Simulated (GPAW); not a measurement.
# Work function of 1T-TiSSe monolayer at several levels, part 2 of 2

How far do functional and basis move the work function of 1T-TiSSe monolayer?

GPAW 26.7.0; GPAW, PAW setups; layer in a repeated cell with vacuum, relaxation of atoms and in-plane cell (the session's first sound run).

So far, upper work function (eV): step 3 (the slab's potential, PBE, GPAW) 5.50; step 4 (GPAW, PAW setups) 5.82; step 5 (RPBE) 5.40; step 6 (revPBE) 5.40; step 7 (LDA) 5.75.

## 8. OptPBE vdW: xc = "optPBE-vdW"

Level of this step: GPAW, PAW setups; slab in vacuum (GPAW).

The same geometry under optPBE-vdW, to see how far the functional moves the levels against the vacuum (the van der Waals functionals take revPBE setups).

Contents of run.py:

```python
import json
import numpy as np
from ase import Atoms
from gpaw import GPAW, PW

slab = Atoms(
    ['Se', 'Ti', 'S'],
    positions=[
        [1.73540, 1.00194, 8.00000],
        [0.00000, 0.00000, 9.62995],
        [0.00000, 2.00386, 10.97427]],
    cell=[[3.47079, -0.0, 0.0], [-1.7354, 3.0058, 0.0], [0.0, 0.0, 18.9743]],
    pbc=[True, True, False])

slab.calc = GPAW(mode=PW(400), xc='optPBE-vdW', kpts={'size': (9, 9, 1), 'gamma': True},
                 occupations={'name': 'fermi-dirac', 'width': 0.05}, nbands='160%',
                 convergence={'density': 1e-05}, maxiter=200,
                 poissonsolver={'dipolelayer': 'xy'},
                 symmetry={'tolerance': 1e-3}, txt='slab.txt')
result = {}
energy = slab.get_potential_energy()
fermi = slab.calc.get_fermi_level()
v = slab.calc.get_electrostatic_potential().mean((0, 1)) - fermi
n = slab.calc.get_pseudo_density().mean((0, 1))
L = slab.cell[2, 2]
z = np.arange(len(v)) * L / len(v)
low, high = slab.positions[:, 2].min(), slab.positions[:, 2].max()
below, above = np.interp([low - 5.8, high + 5.8], z, v)
slopes = [np.interp(x, z, np.gradient(v, z)) for x in (low - 5.8, high + 5.8)]
eps = np.array([[slab.calc.get_eigenvalues(k, s) for k in range(len(slab.calc.get_ibz_k_points()))]
                for s in range(slab.calc.get_number_of_spins())]) - fermi
top, bottom = eps[eps < 0].max(), eps[eps > 0].min()
dipole = slab.get_dipole_moment()[2]
print(f'energy {energy:.4f} eV, Fermi level {fermi:.4f} eV, dipole {dipole:.5f} e A')
print(f'potential 5.8 A off the faces, from the Fermi level: lower {below:.4f} eV, upper {above:.4f} eV')
print(f'slope of the potential there: lower {slopes[0]:.5f}, upper {slopes[1]:.5f} eV/A')
print(f'nearest levels on the mesh: {top:.4f} and {bottom:.4f} eV')
print('magnetic moment', round(slab.get_magnetic_moment(), 3))
result.update(energy=energy, fermi=fermi, dipole=dipole, below=below, above=above, slopes=slopes, edges=[top, bottom],
              z=z.tolist(), v=v.tolist(), n=n.tolist(), positions=slab.positions.tolist(),
              forces=slab.get_forces(apply_constraint=False).tolist(), moments=slab.get_magnetic_moments().tolist())
json.dump(result, open('result.json', 'w'))
```

Command:

```bash
> OMP_NUM_THREADS=1 OPENBLAS_NUM_THREADS=1 python run.py
```

What it wrote:

```text
energy -42.6291 eV, Fermi level -2.0059 eV, dipole -0.00435 e A
potential 5.8 A off the faces, from the Fermi level: lower 5.6146 eV, upper 5.6920 eV
slope of the potential there: lower -0.00001, upper 0.00005 eV/A
nearest levels on the mesh: -0.3394 and 0.0434 eV
magnetic moment 0.0
```

Wall time 27 s (1 thread of Intel Xeon Platinum 8559C (Emerald Rapids), shared host); peak memory 0.35 GiB.

Numbers from this step:

| Quantity | Value |
| --- | --- |
| dipole along the normal | -0.004353 e·Å |
| levels nearest the Fermi level on the mesh | -0.3394, 0.04340 eV from the Fermi level |
| upper work function | 5.692 eV |
| lower work function | 5.615 eV |

The upper face's work function is 5.692 eV, against 5.498 eV in the first plane-wave PBE run at this geometry.

## 9. Real-space grid: mode = "fd"

A real-space grid is a second complete basis, so it checks the plane-wave result.

Edit run.py of step 8 so:

```diff
@@ -3,3 +3,3 @@
 from ase import Atoms
-from gpaw import GPAW, PW
+from gpaw import GPAW
 
@@ -14,3 +14,3 @@
 
-slab.calc = GPAW(mode=PW(400), xc='optPBE-vdW', kpts={'size': (9, 9, 1), 'gamma': True},
+slab.calc = GPAW(mode='fd', h=0.18, xc='PBE', kpts={'size': (9, 9, 1), 'gamma': True},
                  occupations={'name': 'fermi-dirac', 'width': 0.05}, nbands='160%',
```

What it wrote:

```text
energy -17.8669 eV, Fermi level -5.4624 eV, dipole -0.00422 e A
potential 5.8 A off the faces, from the Fermi level: lower 5.4259 eV, upper 5.4989 eV
slope of the potential there: lower -0.00001, upper 0.00000 eV/A
nearest levels on the mesh: -0.3067 and 0.0427 eV
magnetic moment 0.0
```

The job ended after 39 s (1 thread; peak memory 0.34 GiB).

This step gave:

- dipole along the normal: -0.004217 e·Å
- levels nearest the Fermi level on the mesh: -0.3067, 0.04271 eV from the Fermi level
- upper work function: 5.499 eV
- lower work function: 5.426 eV

The upper face's work function is 5.499 eV, against 5.498 eV in the first plane-wave PBE run at this geometry.

## 10. Atomic orbitals: mode = "lcao"

Atom-centred orbitals end a few angstrom from the surface, which tests how much the density's tail matters.

Edit run.py of step 9 so:

```diff
@@ -14,4 +14,4 @@
 
-slab.calc = GPAW(mode='fd', h=0.18, xc='PBE', kpts={'size': (9, 9, 1), 'gamma': True},
-                 occupations={'name': 'fermi-dirac', 'width': 0.05}, nbands='160%',
+slab.calc = GPAW(mode='lcao', basis='dzp', h=0.18, xc='PBE', kpts={'size': (9, 9, 1), 'gamma': True},
+                 occupations={'name': 'fermi-dirac', 'width': 0.05}, nbands='120%',
                  convergence={'density': 1e-05}, maxiter=200,
```

What it wrote:

```text
energy -17.3174 eV, Fermi level -5.4249 eV, dipole -0.00735 e A
potential 5.8 A off the faces, from the Fermi level: lower 5.3613 eV, upper 5.4886 eV
slope of the potential there: lower 0.00000, upper 0.00000 eV/A
nearest levels on the mesh: -0.3196 and 0.0420 eV
magnetic moment 0.0
```

Elapsed: 49 s, on 1 thread; peak memory 0.25 GiB.

Numbers from this step:

```yaml
dipole_along_the_normal: -0.007348 e·Å
levels_nearest_the_fermi_level_on_the_mesh: -0.3196, 0.04197 eV from the Fermi level
upper_work_function: 5.489 eV
lower_work_function: 5.361 eV
```

Table of electrostatic potential energy of an electron (without an applied field's), less the Fermi level, planar mean by z:

```csv
z (Å),"electrostatic potential energy of an electron (without an applied field's), less the Fermi level, planar mean (eV)"
0.0,5.42
0.5,5.36
1.0,5.36
1.5,5.36
2.0,5.36
2.5,5.36
3.0,5.36
3.5,5.36
4.0,5.36
4.5,5.36
5.0,5.36
5.5,5.35
6.0,5.29
6.5,4.91
7.0,3.00
7.5,-4.82
8.0,-17.8
8.5,-7.10
9.0,-5.05
9.5,-13.3
10.0,-9.77
10.5,-7.70
11.0,-15.3
11.5,-2.32
12.0,3.81
12.5,5.18
13.0,5.44
13.5,5.48
14.0,5.49
14.5,5.49
15.0,5.49
15.5,5.49
16.0,5.49
16.5,5.49
17.0,5.49
17.5,5.49
18.0,5.49
18.5,5.49
```

The upper face's work function is 5.489 eV, against 5.498 eV in the first plane-wave PBE run at this geometry.

## 11. Cost and result by level

Times are for 1 thread of Intel Xeon Platinum 8559C (Emerald Rapids), shared host. Results by setting:

```csv
no.,run,upper work function (eV),lower work function (eV),time,memory (GiB)
1,pw,5.498,5.424,16 s,0.19
2,vdW DF2,5.822,5.729,27 s,0.35
3,RPBE,5.398,5.311,16 s,0.19
4,revPBE,5.399,5.315,16 s,0.19
5,LDA,5.753,5.725,15 s,0.19
6,optPBE vdW,5.692,5.615,27 s,0.35
7,fd,5.499,5.426,39 s,0.34
8,lcao,5.489,5.361,49 s,0.25
```

## 12. Side by side

Results and costs are gathered.

This step: comparison of work functions, dipole and cost (GPAW 26.7.0).

Ladder, by row:

```csv
step,code,"work function, upper (eV)","work function, lower (eV)",dipole (e Å),wall time (s),peak memory (GiB),threads
pw,GPAW,5.498,5.424,-0.00417,15.87,0.19,1
vdW-DF2,GPAW,5.822,5.729,-0.005245,26.86,0.35,1
RPBE,GPAW,5.398,5.311,-0.00493,16.05,0.19,1
revPBE,GPAW,5.399,5.315,-0.004745,16.25,0.19,1
LDA,GPAW,5.753,5.725,-0.001518,14.85,0.19,1
optPBE-vdW,GPAW,5.692,5.615,-0.004353,26.93,0.35,1
fd,GPAW,5.499,5.426,-0.004217,38.92,0.34,1
lcao,GPAW,5.489,5.361,-0.007348,49.07,0.25,1
```

## 13. A changed run

One more run, with changed settings.

This step: GPAW, PAW setups; slab in vacuum (GPAW 26.7.0).

Edit run.py of step 10 so:

```diff
@@ -3,3 +3,4 @@
 from ase import Atoms
-from gpaw import GPAW
+from gpaw import GPAW, PW
+from gpaw.external import ConstantElectricField
 
@@ -14,6 +15,7 @@
 
-slab.calc = GPAW(mode='lcao', basis='dzp', h=0.18, xc='PBE', kpts={'size': (9, 9, 1), 'gamma': True},
-                 occupations={'name': 'fermi-dirac', 'width': 0.05}, nbands='120%',
-                 convergence={'density': 1e-05}, maxiter=200,
+slab.calc = GPAW(mode=PW(400), xc='PBE', kpts={'size': (9, 9, 1), 'gamma': True},
+                 occupations={'name': 'fermi-dirac', 'width': 0.05}, nbands='160%',
+                 convergence={'density': 1e-05}, maxiter=100,
                  poissonsolver={'dipolelayer': 'xy'},
+                 external=ConstantElectricField(1.5, [0, 0, 1]),
                  symmetry={'tolerance': 1e-3}, txt='slab.txt')
```

What it wrote:

```text
energy -18.1794 eV, Fermi level -2.6994 eV, dipole 0.59734 e A
potential 5.8 A off the faces, from the Fermi level: lower 11.9762 eV, upper 1.9815 eV
slope of the potential there: lower -0.40941, upper 0.01035 eV/A
nearest levels on the mesh: -0.0855 and 0.1096 eV
magnetic moment 0.0
```

Run time: 62 s. Hardware: 1 thread; peak memory 0.26 GiB.

The run finished. A setting was moved off its sound value on purpose, so it serves as a test and not as the result.

The fault put into the input: a field far too strong (field = 1.5).

The two runs compared:

```csv
quantity,this run,sound run,difference
dipole along the normal (e·Å),0.59734,-0.0041705,0.602
```

The two runs differ clearly in the dipole along the normal: 0.597 e·Å against -0.00417 e·Å.

## 14. Outcome

```yaml
work_function_upper_and_lower_face: 5.498 and 5.424 eV
dipole_along_the_normal: -0.00417 e Å
```

With plane waves and PBE the work function is 5.50 eV on the upper face and 5.42 eV on the lower. The two faces differ by 0.074 eV, the step that the slab's dipole makes (e p/(ε0 A) gives 0.072 eV), so the dipole layer is needed. Over the sound runs of the table the upper face's work function spans 5.398 (RPBE) to 5.822 eV (vdW-DF2). A level lies at the Fermi level, so the layer came out without a gap at this level of theory, however far the next level lies. The runs had no spin polarisation, so a magnetic state, which thin layers of d-metal atoms can have, wasn't tested. The layer's cell and atoms come from the relaxation; spin-orbit coupling and temperature are left out.

[Logs are printed without paths, hosts, clocks, repeated set-up lines and the standing remarks that a program may print on its own settings, such as how far it seeks lower states.]

[Hosts, paths, dates, database ids (printed as entryN), source tags and the programs' standing remarks are cut or masked in the printed files.]
